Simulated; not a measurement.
Records of electronic-structure calculations.

```
Slab bands of Cu(111)-(√3×√3)R30°-Tl surface alloy
1.0
     4.42133    0.00000    0.00000
     2.21066    3.82898    0.00000
     0.00000    0.00000   26.93694
Cu Tl
14 1
Direct
  0.00000 0.33333 0.33411
  0.33333 0.66667 0.33411
  0.66667 0.00000 0.33411
  0.00000 0.00000 0.41149
  0.33333 0.33333 0.41149
  0.66667 0.66667 0.41149
  0.99931 0.66667 0.48496
  0.33402 0.99931 0.48496
  0.66667 0.33402 0.48496
  0.99998 0.33335 0.55867
  0.33335 0.66667 0.55867
  0.66667 0.99998 0.55867
  0.00000 0.00000 0.63185
  0.33333 0.33333 0.63185
  0.66667 0.66667 0.65961
# method: plane-wave DFT, LDA, built-in PAW (and 2 further levels or steps)
# program: unnamed code
# settings of one run: cutoff 420 eV, 12×12×1 k-mesh, Fermi-Dirac occupations, smearing width 0.05 eV, surface Cu(111)-(√3×√3)R30°-Tl surface alloy, PAW set soft 2
# cost: 5 runs, 1.9 h in all on 4 threads of Arm Neoverse V1, shared host (the runs of this entry)
# notes: The program’s warnings: xc potential rough in thin density. The in-plane lattice is held at a typed value, so part of the relaxation answers the strain against the functional’s own lattice constant. Image-potential states are missing at this level, since the potential falls off too fast in the vacuum.
# work function, upper face: 4.45 eV
# work function, lower face: 5.13 eV
# largest split over 2k that stays linear in k: 0.137 eV Å
# level with weight on the outer layers nearest the Fermi level at the zone centre: -2.71 eV
# level with weight on the outer layers nearest the Fermi level at K: -1.71 eV
# level with weight on the outer layers nearest the Fermi level at M: -0.766 eV
```

[Logs are printed without paths, hosts, clocks, repeated set-up lines and the standing remarks that a program may print on its own settings, such as how far it seeks lower states.]

[Hosts, paths, dates, database ids (printed as entryN), source tags and the programs' standing remarks are cut or masked in the printed files.]

[Maps of the electrostatic potential energy from the program leave out the sawtooth potential of an applied field or a dipole correction, so their vacuum need not be flat; planar profiles and work functions include it.]
